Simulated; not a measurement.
# Bi2Te3 quintuple layer monolayer in a perpendicular field

What dipole does a perpendicular field induce in the Bi2Te3 quintuple layer monolayer, and does the gap follow? A positive field points along +c.

Program: an electronic-structure code. Level of theory: plane-wave DFT, PBE-D3(BJ), built-in PAW. Results are calculated unless marked as measured.

**1. Set-up**

The cell holds 5 atoms: 3 Te and 2 Bi. Cell: a = 4.440 Å, b = 4.440 Å, c = 45.400 Å, α = 90.0°, β = 90.0°, γ = 120.0°. Vacuum lies along c.

**2. Relaxation**

The starting cell is a guess, so the in-plane lattice and the atoms are relaxed first, with the slab cut off from its images along the normal.

The input, input.yaml:

```yaml
crystal:
  lattice:
    - [4.44, 0.0, 0.0]
    - [-2.22, 3.8451527928, 0.0]
    - [0.0, 0.0, 45.4000000022]
  atoms:
    - { symbol: Te, position: [0.3333333333, 0.6666666667, 0.4207048458] }
    - { symbol: Bi, position: [0.6666666667, 0.3333333333, 0.4570484581] }
    - { symbol: Te, position: [0.0, 0.0, 0.5] }
    - { symbol: Bi, position: [0.3333333333, 0.6666666667, 0.5429515419] }
    - { symbol: Te, position: [0.6666666667, 0.3333333333, 0.5792951542] }
  periodic: [true, true, false]
kpoints:
  mp_grid: { grid: [12, 12, 1] }
hamiltonian:
  xc: pbe
  dispersion: d3bj
scf:
  occupations: { method: fermi_dirac, width: 0.05 }
  convergence: { dr2_threshold: 1.0e-09 }
relax:
  f_tol: 0.004
  max_steps: 90
  cell: {}
output:
  write_potential: true
  write_density: true
  volumetric_format: npy
```

Command:

```sh
$ dft run input.yaml --threads 4 --pin off --max-ram 6144MiB --backend cpu --events-out ev --progress --plain --runs-dir out
```

Numbers of over 12 decimals in the logs are rounded to 6 here.

Output:

```text
Warning: relax.cell: scf.convergence.dr2_threshold = 1e-9 eV is looser than the 1.69010275792e-10 eV advised for a relaxation that steers and ends on the stress (1e-10 eV for each atom of the cell: 5, times the square of relax.cell.stress_2d_tol = 0.05 N/m over 17.2 Å (the atoms' height at the walk's start and 5 Å past either face), 2.907e-2 GPa, over a crystal's default 0.05). What an SCF threshold leaves in a stress goes as its square root, and in the free energy as the threshold itself, and one threshold admits the most on a small cell: [figures from the program's tests cut] Set scf.convergence.dr2_threshold to 1.69010275792e-10 eV or tighter. [rest of the remark cut]
Engine: dft, x86_64-unknown-linux-gnu
Pseudopotentials: kind: paw
Pseudopotential: Te, paw, valence charge 16, recommended cutoff 420 eV (normal), Te.paw
Pseudopotential: Bi, paw, valence charge 15, recommended cutoff 420 eV (normal), Bi.paw
Functional definition: PBE
  parameter kappa = 0.804
  parameter beta = 0.066725
  exchange = pbe_x(kappa = kappa, mu = beta*pi^2/3)
  correlation = pbe_c(beta = beta)
Crystal: 5 atoms, lattice volume = 775.091 Å³
Basis set: ecut = 420 eV, 15253 PW (Γ), exchange–correlation on 60×60×640 points (8 copies of the dense FFT grid, shifted against one another)
Bands: 47, of which v1, the nominal top of the filled ones, is band 39 counted from 1 (38 counted from 0)
Symmetry: 12 space group operations
Space group: P-3m1 (ITA 164), of the structure as read, at distance tolerance 9.2e-5 Å
k-points: 19 of 144
Non-local potential: Te, projectors of the file, l = 0: 2, l = 1: 2, l = 2: 2, l = 3: 2
Non-local potential: Bi, projectors of the file, l = 0: 2, l = 1: 2, l = 2: 2, l = 3: 2
PAW form: soft (Blöchl's): semilocal exchange-correlation on the pseudo side does not see the compensation charge
PAW one-centre angular grid: Te, 590 points (default); XC on 64 Gauss nodes
PAW one-centre angular grid: Bi, 590 points (default); XC on 64 Gauss nodes
Initial density: superposition of atomic densities (neutral atoms: chi_scale 0, normalization atom), corrected by the library's trained network
Initial wavefunctions: pseudopotential atomic-orbital guess
Functional: x = pbe(κ = 0.804, μ = 0.219515), c = pbe(β = 0.066725)
SCF iter   1: F=—  HF=-45735.836087 eV  |F-HF|=—  |Δ(HF+E_count)|=         —  Δρ=8.07e-4  dr2=6.33e-2  ethr=1.77e-3  ⟨swp⟩=20.0  Hψ=6012  notcnv=0  defer=3
preconditioner: auto → Resta (q_TF=auto, 1.861 Å⁻¹)  ε∞=1.7  [insulator: Δε(μ)=0.772 eV  Ē_g=8.364 eV  σ=0.050 eV  W_gap=1.00  n_scr=104 (ndim 8)  ℏωp=7.1 eV  f_vac=0.755  D(μ)=0.00/eV (n_scr^D=0)  ε∞_Penn≈1.7  vacuum switching on, ρ_ref=5.1e-3 e/Å³]
SCF iter   2: F=—  HF=-45735.855084 eV  |F-HF|=—  |Δ(HF+E_count)|=   1.90e-2  Δρ=1.51e-3  dr2=2.18e-1  ethr=8.11e-5  ⟨swp⟩=5.2  Hψ=2343  notcnv=0  defer=24
SCF iter   3: F=—  HF=-45735.832238 eV  |F-HF|=—  |Δ(HF+E_count)|=   2.28e-2  Δρ=2.09e-4  dr2=4.49e-4  ethr=8.11e-5  ⟨swp⟩=3.6  Hψ=1271  notcnv=0  defer=24
SCF iter   4: F=—  HF=-45735.833057 eV  |F-HF|=—  |Δ(HF+E_count)|=   8.19e-4  Δρ=1.02e-4  dr2=9.46e-5  ethr=5.76e-7  ⟨swp⟩=3.7  Hψ=1985  notcnv=0  defer=24
SCF iter   5: F=—  HF=-45735.833204 eV  |F-HF|=—  |Δ(HF+E_count)|=   1.47e-4  Δρ=4.18e-5  dr2=1.12e-5  ethr=1.21e-7  ⟨swp⟩=2.8  Hψ=1544  notcnv=0  defer=24
SCF iter   6: F=—  HF=-45735.833247 eV  |F-HF|=—  |Δ(HF+E_count)|=   4.31e-5  Δρ=8.56e-6  dr2=1.16e-6  ethr=1.44e-8  ⟨swp⟩=3.0  Hψ=1730  notcnv=0  defer=24
SCF iter   7: F=—  HF=-45735.833395 eV  |F-HF|=—  |Δ(HF+E_count)|=   1.48e-4  Δρ=2.51e-6  dr2=7.33e-8  ethr=1.48e-9  ⟨swp⟩=3.4  Hψ=1995  notcnv=0  defer=24
SCF iter   8: F=—  HF=-45735.833395 eV  |F-HF|=—  |Δ(HF+E_count)|=   1.36e-7  Δρ=7.85e-7  dr2=6.23e-9  ethr=9.40e-11  ⟨swp⟩=2.9  Hψ=1767  notcnv=0  defer=24
SCF iter   9: F=-45735.833395 eV  HF=-45735.833395 eV  |F-HF|=1.78e-9  |Δ(HF+E_count)|=   1.50e-8  Δρ=2.03e-7  dr2=4.07e-10  ethr=1.28e-12  ⟨swp⟩=13.0  Hψ=7330  notcnv=0
SCF 1 converged in 9 iterations: F = -45735.833395 eV  dr2 = 4.07e-10
  greatest PAW one-centre occupation: 0.998 electrons in one spin orbital (limit 2), on the Te atom at site 4 (counted from 0), in its partial waves of l = 2
relax step   1: F+E_penalty+E_count = -45735.83339470 eV  Δ(F+E_penalty+E_count) = +0.000e0 eV  max|allowed force component| = 2.955e-1 eV/Å  Δτ_max = 0.0000 Å  P = -0.192 N/m  Ω = 775.091 Å³  fix = [c, alpha, beta]  reactions: c +0.000 N/m  (9 SCF iters, accepted)
Crystal: 5 atoms, lattice volume = 762.653 Å³
Basis set: ecut = 420 eV, 15037 PW (Γ), exchange–correlation on 60×60×640 points (8 copies of the dense FFT grid, shifted against one another)
Initial density: handed on by an earlier stage of this run
Initial wavefunctions: those handed on with the density
iter 1 solved again at ethr=3.57e-5 eV; its pass at ethr=3.10e-3 eV (dr2=2.79e-2 eV) is discarded
SCF iter   1: F=—  HF=-45735.871271 eV  |F-HF|=—  |Δ(HF+E_count)|=         —  Δρ=2.23e-3  dr2=2.79e-2  ethr=3.57e-5  ⟨swp⟩=3.5  Hψ=6273  notcnv=0  defer=1
preconditioner: auto → Resta (q_TF=auto, 1.866 Å⁻¹)  ε∞=1.8  [insulator: Δε(μ)=1.019 eV  Ē_g=8.215 eV  σ=0.050 eV  W_gap=1.00  n_scr=104 (ndim 8)  ℏωp=7.1 eV  f_vac=0.746  D(μ)=0.00/eV (n_scr^D=0)  ε∞_Penn≈1.8  vacuum switching on, ρ_ref=4.9e-3 e/Å³]
SCF iter   2: F=—  HF=-45735.869981 eV  |F-HF|=—  |Δ(HF+E_count)|=   1.29e-3  Δρ=1.21e-3  dr2=1.35e-2  ethr=3.57e-5  ⟨swp⟩=2.8  Hψ=1473  notcnv=0
SCF iter   3: F=—  HF=-45735.874148 eV  |F-HF|=—  |Δ(HF+E_count)|=   4.17e-3  Δρ=7.29e-4  dr2=4.26e-2  ethr=1.73e-5  ⟨swp⟩=3.5  Hψ=1670  notcnv=0  defer=1  recentre
SCF iter   4: F=—  HF=-45735.870271 eV  |F-HF|=—  |Δ(HF+E_count)|=   3.88e-3  Δρ=2.25e-4  dr2=4.91e-4  ethr=1.73e-5  ⟨swp⟩=2.4  Hψ=1218  notcnv=0
SCF iter   5: F=—  HF=-45735.870374 eV  |F-HF|=—  |Δ(HF+E_count)|=   1.02e-4  Δρ=7.51e-5  dr2=3.51e-5  ethr=6.30e-7  ⟨swp⟩=2.8  Hψ=1574  notcnv=0
SCF iter   6: F=—  HF=-45735.870408 eV  |F-HF|=—  |Δ(HF+E_count)|=   3.50e-5  Δρ=1.56e-5  dr2=1.63e-6  ethr=4.50e-8  ⟨swp⟩=2.8  Hψ=1756  notcnv=0
SCF iter   7: F=—  HF=-45735.870563 eV  |F-HF|=—  |Δ(HF+E_count)|=   1.55e-4  Δρ=5.75e-6  dr2=1.38e-7  ethr=2.09e-9  ⟨swp⟩=3.6  Hψ=2017  notcnv=0
SCF iter   8: F=—  HF=-45735.870563 eV  |F-HF|=—  |Δ(HF+E_count)|=   2.07e-7  Δρ=8.63e-7  dr2=5.71e-9  ethr=1.77e-10  ⟨swp⟩=2.7  Hψ=1640  notcnv=0
SCF iter   9: F=-45735.870563 eV  HF=-45735.870563 eV  |F-HF|=8.15e-10  |Δ(HF+E_count)|=   8.07e-9  Δρ=1.91e-7  dr2=2.31e-10  ethr=1.28e-12  ⟨swp⟩=12.8  Hψ=6965  notcnv=0
SCF 2 converged in 9 iterations: F = -45735.870563 eV  dr2 = 2.31e-10
[...]
SCF iter   4: F=—  HF=-45735.886201 eV  |F-HF|=—  |Δ(HF+E_count)|=   1.94e-5  Δρ=5.81e-5  dr2=3.52e-5  ethr=5.16e-7  ⟨swp⟩=2.0  Hψ=1065  notcnv=0
SCF iter   5: F=—  HF=-45735.886245 eV  |F-HF|=—  |Δ(HF+E_count)|=   4.37e-5  Δρ=1.24e-5  dr2=1.11e-6  ethr=4.51e-8  ⟨swp⟩=2.3  Hψ=1271  notcnv=0
SCF iter   6: F=—  HF=-45735.886396 eV  |F-HF|=—  |Δ(HF+E_count)|=   1.51e-4  Δρ=2.35e-6  dr2=3.19e-8  ethr=1.43e-9  ⟨swp⟩=3.2  Hψ=1756  notcnv=0
SCF iter   7: F=—  HF=-45735.886396 eV  |F-HF|=—  |Δ(HF+E_count)|=   3.60e-8  Δρ=6.36e-7  dr2=3.49e-9  ethr=4.09e-11  ⟨swp⟩=3.3  Hψ=1931  notcnv=0
SCF iter   8: F=-45735.886396 eV  HF=-45735.886396 eV  |F-HF|=2.69e-10  |Δ(HF+E_count)|=   4.10e-9  Δρ=1.75e-7  dr2=2.61e-10  ethr=1.28e-12  ⟨swp⟩=11.8  Hψ=6742  notcnv=0
SCF 3 converged in 8 iterations: F = -45735.886396 eV  dr2 = 2.61e-10
relax step   3: F+E_penalty+E_count = -45735.88639584 eV  Δ(F+E_penalty+E_count) = -1.583e-2 eV  max|allowed force component| = 4.438e-2 eV/Å  Δτ_max = 0.0275 Å  P = -0.583 N/m  Ω = 755.479 Å³  energy of the carried Pulay correction = +7.677e-4 eV  fix = [c, alpha, beta]  reactions: c -0.000 N/m  (8 SCF iters, accepted)
[...]
relax step   4: F+E_penalty+E_count = -45735.89040007 eV  Δ(F+E_penalty+E_count) = -4.004e-3 eV  max|allowed force component| = 1.289e-2 eV/Å  Δτ_max = 0.0111 Å  P = -0.019 N/m  Ω = 746.436 Å³  energy of the carried Pulay correction = +1.128e-3 eV  fix = [c, alpha, beta]  reactions: c -0.000 N/m  (8 SCF iters, accepted)
[...]
relax step   5: F+E_penalty+E_count = -45735.89053849 eV  Δ(F+E_penalty+E_count) = -1.384e-4 eV  max|allowed force component| = 2.003e-3 eV/Å  Δτ_max = 0.0064 Å  P = +0.003 N/m  Ω = 745.225 Å³  energy of the carried Pulay correction = +1.177e-3 eV  fix = [c, alpha, beta]  reactions: c +0.000 N/m  (7 SCF iters, accepted)
Initial wavefunctions: pseudopotential atomic-orbital guess (no wavefunctions were taken with the density)
iter 1 solved again at ethr=2.38e-6 eV; its pass at ethr=3.10e-3 eV (dr2=1.86e-3 eV) is discarded
SCF iter   1: F=—  HF=-45735.889189 eV  |F-HF|=—  |Δ(HF+E_count)|=         —  Δρ=2.19e-5  dr2=6.44e-7  ethr=2.38e-6  ⟨swp⟩=5.0  Hψ=8623  notcnv=0
eigensolver tolerance schedule: the retry pair's looser diagonalisation over-reported the residual by 2881.95 of it (diagonalisation noise at an unbounded share of the residual, at the tolerance the schedule requests for it); recorded, not acted on — ethr = c·dr2/N_el stays at c = 1.0e-1
preconditioner: auto → Resta (q_TF=auto, 1.873 Å⁻¹)  ε∞=1.7  [insulator: Δε(μ)=1.069 eV  Ē_g=8.315 eV  σ=0.050 eV  W_gap=1.00  n_scr=104 (ndim 8)  ℏωp=7.2 eV  f_vac=0.747  D(μ)=0.00/eV (n_scr^D=0)  ε∞_Penn≈1.7  vacuum switching on, ρ_ref=5.0e-3 e/Å³]
SCF iter   2: F=—  HF=-45735.889374 eV  |F-HF|=—  |Δ(HF+E_count)|=   1.85e-4  Δρ=1.01e-5  dr2=1.31e-7  ethr=8.26e-10  ⟨swp⟩=5.5  Hψ=3045  notcnv=0
SCF iter   3: F=—  HF=-45735.889375 eV  |F-HF|=—  |Δ(HF+E_count)|=   2.27e-7  Δρ=2.25e-6  dr2=2.18e-8  ethr=1.69e-10  ⟨swp⟩=3.4  Hψ=1836  notcnv=0
SCF iter   4: F=—  HF=-45735.889375 eV  |F-HF|=—  |Δ(HF+E_count)|=   6.96e-9  Δρ=6.96e-7  dr2=1.03e-8  ethr=2.80e-11  ⟨swp⟩=3.7  Hψ=1786  notcnv=0
SCF iter   5: F=—  HF=-45735.889375 eV  |F-HF|=—  |Δ(HF+E_count)|=   1.22e-9  Δρ=4.70e-7  dr2=1.51e-8  ethr=1.32e-11  ⟨swp⟩=2.4  Hψ=1117  notcnv=0
SCF iter   6: F=—  HF=-45735.889375 eV  |F-HF|=—  |Δ(HF+E_count)|=   1.03e-9  Δρ=2.12e-7  dr2=2.17e-9  ethr=1.32e-11  ⟨swp⟩=1.5  Hψ=961  notcnv=0
SCF iter   7: F=-45735.889375 eV  HF=-45735.889375 eV  |F-HF|=2.11e-10  |Δ(HF+E_count)|=  3.20e-10  Δρ=5.49e-8  dr2=6.49e-11  ethr=1.28e-12  ⟨swp⟩=16.6  Hψ=6878  notcnv=0
SCF 6 converged in 7 iterations: F = -45735.889375 eV  dr2 = 6.49e-11
  greatest PAW one-centre occupation: 0.998 electrons in one spin orbital (limit 2), on the Te atom at site 2 (counted from 0), in its partial waves of l = 2
relax step   6: F+E_penalty+E_count = -45735.88937457 eV  Δ(F+E_penalty+E_count) = +1.164e-3 eV  max|allowed force component| = 2.100e-3 eV/Å  Δτ_max = 0.0000 Å  P = +0.002 N/m  Ω = 745.225 Å³  fix = [c, alpha, beta]  reactions: c +0.000 N/m  stress off target by 2.39e-3 N/m on what of the cell is left free  SCF on the basis re-selected at this cell (its energy is not comparable with the rows above)  (7 SCF iters)
basis re-selected at this cell: Δ(F+E_penalty+E_count) = +1.164e-3 eV, ΔP = -0.001 N/m vs the last step (what re-selecting the basis moved, of the pressure what is left beyond the Pulay correction that the steps carried, after the strain that the cell walked since its last selection, with what the two solves' SCF thresholds leave and, on support functions, any second-order correction that the steps lacked; it is no m [...]
WARN: The output density's exchange-correlation potential varies sharply where the density is thin. Do not read a vacuum level from v_tot or v_xc, or from such a field of the output density. On a cell that repeats whose density bears no net charge and no dipole along the vacuum's axis use v_es (v_loc + v_h of the components); under efield.dipole_correction with no amplitude use v_es + v_field, which holds any externa [...]
SCF converged after 7 iterations
Free energy (F): -45735.889375 eV
Harris-Foulkes:  -45735.889375 eV  (|F-HF|=2.11e-10)
Internal energy: -45735.889372 eV  (E = F + TS)
E sigma→0 (E₀):  -45735.889373 eV
Entropy (-TS):   -0.000002 eV (-0.000 meV/atom)
Fermi energy:    -4.774380 eV
--- Per-component energies (eV) ---
  E_band       = -2087.039285
  E_kinetic    = 1143.718368
  E_local      = -280161.992555  (includes V_loc(G=0)·N_el)
  E_nonlocal   = 192.042732
  E_hartree    = 139526.100972
  E_xc         = -675.987639
  E_vxc        = -601.127194  (∫ρ·V_xc dr)
  E_paw        = -35312.705442  (= ΣΔE_a)
  E_vpaw       = -1711.883058  (= ΣTr[D̂ρ^β])
  E_aug_tail   = -0.001417  (compensation charges beyond the density's cutoff)
  E_ewald      = 129554.717730
  E_disp       = -1.782122  (pairwise vdW)
  E_smearing   = -0.000002  (= −TS)
  E_closure    = -0.000000  (closes the sum)
  Σ components = -45735.889375   (vs F -45735.889375, Δ=0.00e0)
--- Forces (eV/Å), atoms counted from 1 ---
  atom   1  Te    -0.00000000    -0.00000000    -0.00209957
  atom   2  Bi     0.00000000     0.00000000     0.00094045
  atom   3  Te     0.00000000     0.00000000     0.00000000
  atom   4  Bi    -0.00000000    -0.00000000    -0.00094045
  atom   5  Te     0.00000000     0.00000000     0.00209957
  max |Σ_I F_I| component: 9.25e-18 eV/Å
--- 2D stress c σ (N/m, compression-positive) ---
        0.002386       0.000000       0.000000
        0.000000       0.002386       0.000000
        0.000000       0.000000       0.000000
  P = ½ c Tr σ = 0.0024 N/m
--- Band table (eV; the first three rows and the last of 19) ---
  k-point 0: bands = [... 35 lower, -6.1967, -5.8194, -5.6664, -5.6664, -4.3237, -3.7679, -3.7679, -2.9409, ... 4 higher]
  k-point 1: bands = [... 35 lower, -6.2495, -5.7494, -5.6281, -5.3976, -4.0998, -3.6738, -3.6568, -2.9672, ... 4 higher]
  k-point 2: bands = [... 35 lower, -6.5450, -5.7521, -5.6236, -5.4184, -3.8809, -3.4194, -3.3370, -2.5749, ... 4 higher]
  k-point 18: bands = [... 35 lower, -7.6760, -6.5466, -5.8307, -5.8307, -3.4650, -2.7946, -2.7946, -1.5100, ... 4 higher]
  the weakly bound empty levels are not read free of the cell's end (no_gap_told)
--- Relaxed structure (5 steps of the walk, 5 accepted, 1 SCFs on fresh bases) ---
  F+E_penalty+E_count = -45735.88937457 eV   max|allowed force component| = 2.100e-3 eV/Å   (the final SCF, on the basis selected at the relaxed cell)
  cell:  # Å, volume = 745.2253 Å³
    - [4.353620, 0.0, 0]
    - [-2.176810, 3.770346, 0]
    - [0, 0, 45.4000000022]
  atoms:
    - { symbol: Te, position: [0.333333, 0.666667, 0.416646] }
    - { symbol: Bi, position: [0.666667, 0.333333, 0.454921] }
    - { symbol: Te, position: [0, 0, 0.500000] }
    - { symbol: Bi, position: [0.333333, 0.666667, 0.545079] }
    - { symbol: Te, position: [0.666667, 0.333333, 0.583354] }
```

Elapsed: 58 s, on 4 threads of Intel Xeon Platinum 8488C (Sapphire Rapids), shared host; peak memory 1.6 GiB; 3.3 min of CPU time.

The steps of the relaxation:

```tsv
step	energy less that of the first step (eV)	largest force component (eV/Å)	volume (Å³)
1	0.0000	0.2955	775.09
2	-0.0372	0.2159	762.65
3	-0.0530	0.0444	755.48
4	-0.0570	0.0129	746.44
5	-0.0571	0.0020	745.23
6*	-0.0560	0.0021	745.23
```

Relaxation steps marked * repeat the geometry before them on a plane-wave basis chosen anew for their cell, so energy and pressure can jump there.

Forces are held to the 12 operations that the run works with; a distortion that breaks them can't arise in this run.

```tsv
cell as run	before	after	change
a (Å)	4.440	4.354	-1.9 %
b (Å)	4.440	4.354	-1.9 %
```

The atoms that moved most (Å, along periodic axes as changes of fractional coordinates times the final cell, across vacuum about the mean position):

```tsv
atom	dx	dy	dz	length
Te1	0.000	0.000	-0.184	0.184
Te5	0.000	0.000	0.184	0.184
Bi2	0.000	0.000	-0.097	0.097
Bi4	0.000	0.000	0.097	0.097
```

Final coordinates:

```xyz
5
Lattice="4.3536 0.0000 0.0000 -2.1768 3.7703 0.0000 0.0000 0.0000 45.4000" Properties=species:S:1:pos:R:3
Te    0.0000    2.5136   18.9157
Bi    2.1768    1.2568   20.6534
Te    0.0000    0.0000   22.7000
Bi    0.0000    2.5136   24.7466
Te    2.1768    1.2568   26.4843
```

The lattice constant a goes from 4.440 to 4.354 Å.

(Part 1 of 2 ends here.)

[Logs are printed without paths, hosts, clocks, repeated set-up lines and the standing remarks that a program may print on its own settings, such as how far it seeks lower states.]

[Hosts, paths, dates, database ids (printed as entryN), source tags and the programs' standing remarks are cut or masked in the printed files.]

[Maps of the electrostatic potential energy from the program leave out the sawtooth potential of an applied field or a dipole correction, so their vacuum need not be flat; planar profiles and work functions include it.]
